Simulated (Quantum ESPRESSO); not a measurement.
# 1T-BiTeBr, 1 layer, stepped through the field along the normal, part 2 of 4

Aim: how the results for 1T-BiTeBr, 1 layer change with the field along the normal.

Quantum ESPRESSO 7.5; plane-wave DFT, PBE, PseudoDojo fully relativistic norm-conserving pseudopotentials.

So far. Step 2 (Relaxing cell and ions of the reference):  The last row is no step: it is a fresh SCF in the final cell with a new plane-wave basis, -0 meV from the row before.

## (3) Self-consistent run, 0 V/Å

The self-consistent run of this member.

Level of this step: plane-wave DFT, PBE, PseudoDojo fully relativistic norm-conserving pseudopotentials (Quantum ESPRESSO 7.5).

Contents of m0.scf.in:

```
&control
  prefix = 'm0.scf'
  outdir = './out'
  pseudo_dir = './pseudo'
  calculation = 'scf'
  tprnfor = .true.
  tefield = .true.
  dipfield = .true.
/
&system
  ibrav = 0
  nat = 3
  ntyp = 3
  ecutwfc = 68
  ecutrho = 272
  occupations = 'smearing'
  smearing = 'fd'
  degauss = 0.002
  edir = 3
  emaxpos = 0.97
  eopreg = 0.04
  eamp = 0.0
  noncolin = .true.
  lspinorb = .true.
  nbnd = 44
/
&electrons
  conv_thr = 1e-09
  mixing_beta = 0.4
  electron_maxstep = 120
  mixing_mode = 'plain'
/
ATOMIC_SPECIES
  Br  79.9040  Br.dojo-fr-pbe-0.4-standard.upf
  Bi  208.9804  Bi.dojo-fr-pbe-0.4-standard.upf
  Te  127.6000  Te.dojo-fr-pbe-0.4-standard.upf
CELL_PARAMETERS angstrom
  4.27206169500000 0.00000000000000 0.00000000000000
  -2.13603084800000 3.69971395500000 0.00000000000000
  0.00000000000000 0.00000000000000 20.11082310000000
ATOMIC_POSITIONS crystal
  Br  0.666666666700 0.333333333300 0.408191970500
  Bi  0.000000000000 0.000000000000 0.499600689300
  Te  0.333333333300 0.666666666700 0.587668201900
K_POINTS automatic
  6 6 1 0 0 0
```

On the command line:

```console
$ OMP_NUM_THREADS=1 mpirun -n 4 pw.x -nk 2 -in m0.scf.in > m0.scf.out
```

The program printed:

```text
[banner, memory and clock lines left out]
Program PWSCF v.7.5 starts
[citation notice left out]

[...]
bravais-lattice index     =            0
     lattice parameter (alat)  =       8.0730  a.u.
     unit-cell volume          =    2145.0238 (a.u.)^3
     number of atoms/cell      =            3
     number of atomic types    =            3
     number of electrons       =        38.00
     number of Kohn-Sham states=           44
     kinetic-energy cutoff     =      68.0000  Ry
     charge density cutoff     =     272.0000  Ry
     scf convergence threshold =      1.0E-09
     mixing beta               =       0.4000
     number of iterations used =            8  plain     mixing
     Exchange-correlation= PBE
                           (   1   4   3   4   0   0   0)
     Non magnetic calculation with spin-orbit

[...]
PseudoPot. # 1 for Br read from file:
     ./pseudo/Br.dojo-fr-pbe-0.4-standard.upf
     Pseudo is Norm-conserving + core correction, Zval =  7.0
     Generated using ONCVPSP code by D. R. Hamann
     Using radial grid of 1110 points, 10 beta functions with:
                l(1) =   0
                l(2) =   0
                l(3) =   1
                l(4) =   1
                l(5) =   1
                l(6) =   1
                l(7) =   2
                l(8) =   2
                l(9) =   2
               l(10) =   2

     PseudoPot. # 2 for Bi read from file:
     ./pseudo/Bi.dojo-fr-pbe-0.4-standard.upf
     Pseudo is Norm-conserving + core correction, Zval = 15.0
     Generated using ONCVPSP code by D. R. Hamann
     Using radial grid of 1562 points, 10 beta functions with:
                l(1) =   0
                l(2) =   0
                l(3) =   1
                l(4) =   1
                l(5) =   1
                l(6) =   1
                l(7) =   2
                l(8) =   2
                l(9) =   2
               l(10) =   2

     PseudoPot. # 3 for Te read from file:
     ./pseudo/Te.dojo-fr-pbe-0.4-standard.upf
     Pseudo is Norm-conserving + core correction, Zval = 16.0
     Generated using ONCVPSP code by D. R. Hamann
     Using radial grid of 1324 points, 10 beta functions with:
                l(1) =   0
                l(2) =   0
                l(3) =   1
                l(4) =   1
                l(5) =   1
                l(6) =   1
                l(7) =   2
                l(8) =   2
                l(9) =   2
               l(10) =   2

     atomic species   valence    mass     pseudopotential
     Br                7.00    79.90400     Br( 1.00)
     Bi               15.00   208.98040     Bi( 1.00)
     Te               16.00   127.60000     Te( 1.00)

     No symmetry found

[...]
number of k points=    20  Fermi-Dirac smearing, width (Ry)=  0.0020
[...]
Dense  grid:   162391 G-vectors     FFT dimensions: (  45,  45, 200)

     Initial potential from superposition of free atoms

     starting charge      37.9987, renormalised to      38.0000

     negative rho (up, down):  7.340E-05 0.000E+00

     Adding external electric field

     Computed dipole along edir(3) :
        Dipole               -0.0004 Ry au,         -0.0010 Debye
        Dipole field         -0.0000 Ry au,

        Potential amp.        0.0002 Ry
        Total length         36.4838 bohr

     Starting wfcs are   44 randomized atomic wfcs

     per-process dynamical memory:   245.9 Mb

     Self-consistent Calculation

     iteration #  1     ecut=    68.00 Ry     beta= 0.40
     Davidson diagonalization with overlap
     ethr =  1.00E-02,  avg # of iterations =  2.2

     Threshold (ethr) on eigenvalues was too large:
     Diagonalizing with lowered threshold

     Davidson diagonalization with overlap
     ethr =  2.85E-04,  avg # of iterations =  3.8

     negative rho (up, down):  3.901E-05 0.000E+00

     Adding external electric field

     Computed dipole along edir(3) :
        Dipole                0.3351 Ry au,          0.8517 Debye
        Dipole field          0.0020 Ry au,

        Potential amp.       -0.1432 Ry
        Total length         36.4838 bohr

     total energy              =    -404.95405275 Ry
     estimated scf accuracy    <       0.09270655 Ry

     iteration #  2     ecut=    68.00 Ry     beta= 0.40
[...]
negative rho (up, down):  3.149E-05 0.000E+00

[...]
Dipole               -0.0547 Ry au,         -0.1389 Debye
[...]
total energy              =    -404.95041211 Ry
     estimated scf accuracy    <       0.15192273 Ry

     iteration #  3     ecut=    68.00 Ry     beta= 0.40
[...]
negative rho (up, down):  2.341E-05 0.000E+00

[...]
Dipole                0.1355 Ry au,          0.3443 Debye
[...]
total energy              =    -404.97006564 Ry
     estimated scf accuracy    <       0.13604959 Ry

     iteration #  4     ecut=    68.00 Ry     beta= 0.40
[...]
negative rho (up, down):  5.592E-06 0.000E+00

[...]
Dipole                0.1648 Ry au,          0.4188 Debye
[...]
total energy              =    -404.98050997 Ry
     estimated scf accuracy    <       0.00240248 Ry

     iteration #  5     ecut=    68.00 Ry     beta= 0.40
[...]
negative rho (up, down):  1.280E-06 0.000E+00

[...]
Dipole                0.1481 Ry au,          0.3766 Debye
[...]
total energy              =    -404.98080823 Ry
     estimated scf accuracy    <       0.00058541 Ry

     iteration #  6     ecut=    68.00 Ry     beta= 0.40
[...]
Dipole                0.1546 Ry au,          0.3929 Debye
[...]
total energy              =    -404.98089130 Ry
     estimated scf accuracy    <       0.00011230 Ry

[...]
iteration #  9     ecut=    68.00 Ry     beta= 0.40
[...]
Dipole                0.1528 Ry au,          0.3884 Debye
[...]
total energy              =    -404.98090320 Ry
     estimated scf accuracy    <       0.00000002 Ry

     iteration # 10     ecut=    68.00 Ry     beta= 0.40
[...]
Dipole                0.1529 Ry au,          0.3886 Debye
[...]
total energy              =    -404.98090320 Ry
     estimated scf accuracy    <       0.00000001 Ry

     iteration # 11     ecut=    68.00 Ry     beta= 0.40
[...]
Dipole                0.1529 Ry au,          0.3887 Debye
[...]
total energy              =    -404.98090320 Ry
     estimated scf accuracy    <          1.4E-09 Ry

     iteration # 12     ecut=    68.00 Ry     beta= 0.40
[...]
Dipole                0.1528 Ry au,          0.3884 Debye
[...]
End of self-consistent calculation

          k = 0.0000 0.0000 0.0000 ( 20355 PWs)   bands (ev):

   -38.6812 -38.6812 -38.6678 -38.6678 -37.2190 -37.2190 -37.2080 -37.2080
   -37.2012 -37.2012 -25.8653 -25.8653 -25.8529 -25.8529 -22.8887 -22.8887
   -22.8712 -22.8712 -22.8690 -22.8690 -16.1482 -16.1482 -13.7052 -13.7052
   -10.0173 -10.0173  -4.2296  -4.2296  -3.4956  -3.4956  -3.3314  -3.3314
    -3.0683  -3.0683  -2.2053  -2.2053  -1.9374  -1.9374  -1.0642  -1.0642
     0.4945   0.4945   1.1780   1.1780

          k = 0.0000 0.1925 0.0000 ( 20371 PWs)   bands (ev):

   -38.6811 -38.6811 -38.6679 -38.6678 -37.2188 -37.2188 -37.2081 -37.2081
   -37.2012 -37.2011 -25.8644 -25.8644 -25.8533 -25.8530 -22.8874 -22.8869
   -22.8731 -22.8731 -22.8680 -22.8677 -16.0599 -16.0556 -13.5192 -13.5101
   -10.1931 -10.1793  -4.7406  -4.5550  -4.1775  -4.1052  -3.6400  -3.6308
    -3.3672  -3.1164  -2.6779  -2.5130  -2.0543  -2.0274  -0.5350  -0.3483
     0.8531   1.1266   1.4236   1.4549

[...]
the Fermi energy is    -1.4990 ev

!    total energy              =    -404.98090320 Ry
     estimated scf accuracy    <          4.0E-10 Ry
     smearing contrib. (-TS)   =      -0.00000000 Ry
     internal energy E=F+TS    =    -404.98090320 Ry

     The total energy is F=E-TS. E is the sum of the following terms:
     one-electron contribution =   -1320.24758935 Ry
     hartree contribution      =     663.99007613 Ry
     xc contribution           =    -102.61211385 Ry
     ewald contribution        =     353.88858704 Ry
     electric field correction =       0.00013682 Ry

     convergence has been achieved in  12 iterations

     Forces acting on atoms (cartesian axes, Ry/au):

     atom    1 type  1   force =    -0.00000006   -0.00000009   -0.00559596
     atom    2 type  2   force =     0.00000013    0.00000016   -0.00279202
     atom    3 type  3   force =    -0.00000007   -0.00000007    0.00838798

     Total force =     0.010463     Total SCF correction =     0.000169

[...]
```

The job ended after 4.1 min (4 MPI ranks of Arm Neoverse V1, shared host; peak memory 1.5 GiB; 16 min of CPU time).

This step gave:

```
free energy                          : -5510.0459 eV
Fermi energy                         : -1.499 eV
dipole along the normal              : 0.08086 e·Å
valence top, on the run's zero       : -1.937 eV
conduction bottom, on the run's zero : -1.064 eV
gap by band count                    : 0.8732 eV
```

## (4) Electrostatic potential, 0 V/Å

plot_num = 11 writes the bare and Hartree potential, from which vacuum levels or, in a crystal, the mean potential are read.

Contents of m0.pot.in:

```
&inputpp
  prefix = 'm0.scf'
  outdir = './out'
  filplot = 'm0.pot.dat'
  plot_num = 11
/
```

On the command line:

```console
$ OMP_NUM_THREADS=1 mpirun -n 4 pp.x -in m0.pot.in > m0.pot.out
```

The program printed:

```text
[banner, memory and clock lines left out]
Program POST-PROC v.7.5 starts

          URL

     ./out/m0.scf.save/

     IMPORTANT: XC functional enforced from input :
     Exchange-correlation= PBE
                           (   1   4   3   4   0   0   0)
     Any further DFT definition will be discarded
     Please, verify this is what you really want

     Adding external electric field

     Computed dipole along edir(3) :
        Dipole                0.1528 Ry au,          0.3884 Debye
        Dipole field          0.0009 Ry au,

        Potential amp.       -0.0653 Ry
        Total length         36.4838 bohr

     Calling punch_plot, plot_num =  11

     Adding external electric field

     Computed dipole along edir(3) :
        Dipole                0.1528 Ry au,          0.3884 Debye
        Dipole field          0.0009 Ry au,

        Potential amp.       -0.0653 Ry
        Total length         36.4838 bohr

     Writing data to file  m0.pot.dat
     Message from routine chdens:
     namelist plot not found or invalid, exiting
```

The job ended after 1.1 s (4 MPI ranks; peak memory 0.09 GiB).

Read from the output:

- slope of the potential above: 4.88e-5 eV/Å
- upper vacuum line continued to the top atoms, over the valence top: 5.456 eV
- slope of the potential below: -7.34e-6 eV/Å
- lower vacuum line continued to the bottom atoms, over the valence top: 6.382 eV
- vacuum level at the upper face over the valence top of the mesh: 5.456 eV
- vacuum level at the lower face over the valence top of the mesh: 6.382 eV

Electrostatic potential energy of an electron, with the sawtooth; zero at the highest filled level of the SCF mesh. The potential energy, planar mean by z:

| z (Å) | potential energy, planar mean (eV) |
| --- | --- |
| 0.0 | 6.15 |
| 0.5 | 6.38 |
| 1.0 | 6.38 |
| 1.5 | 6.38 |
| 2.0 | 6.38 |
| 2.5 | 6.38 |
| 3.0 | 6.38 |
| 3.5 | 6.38 |
| 4.0 | 6.38 |
| 4.5 | 6.38 |
| 5.0 | 6.38 |
| 5.5 | 6.38 |
| 6.0 | 6.35 |
| 6.5 | 6.22 |
| 7.0 | 5.60 |
| 7.5 | 2.63 |
| 8.0 | -4.73 |
| 8.5 | -4.54 |
| 9.0 | -0.162 |
| 9.5 | -4.22 |
| 10.0 | -9.34 |
| 10.5 | -6.24 |
| 11.0 | -2.89 |
| 11.5 | -7.20 |
| 12.0 | -7.88 |
| 12.5 | -0.850 |
| 13.0 | 3.77 |
| 13.5 | 5.04 |
| 14.0 | 5.35 |
| 14.5 | 5.43 |
| 15.0 | 5.45 |
| 15.5 | 5.45 |
| 16.0 | 5.46 |
| 16.5 | 5.46 |
| 17.0 | 5.46 |
| 17.5 | 5.46 |
| 18.0 | 5.46 |
| 18.5 | 5.46 |
| 19.0 | 5.46 |
| 19.5 | 5.46 |
| 20.0 | 6.02 |

[end of part 2 of 4]

[Logs are printed without paths, hosts, clocks, repeated set-up lines and the standing remarks that a program may print on its own settings, such as how far it seeks lower states.]

[Hosts, paths, dates, database ids (printed as entryN), source tags and the programs' standing remarks are cut or masked in the printed files.]

[Maps of the electrostatic potential energy from the unnamed code leave out the sawtooth potential of an applied field or a dipole correction, so their vacuum need not be flat; planar profiles and work functions include it.]
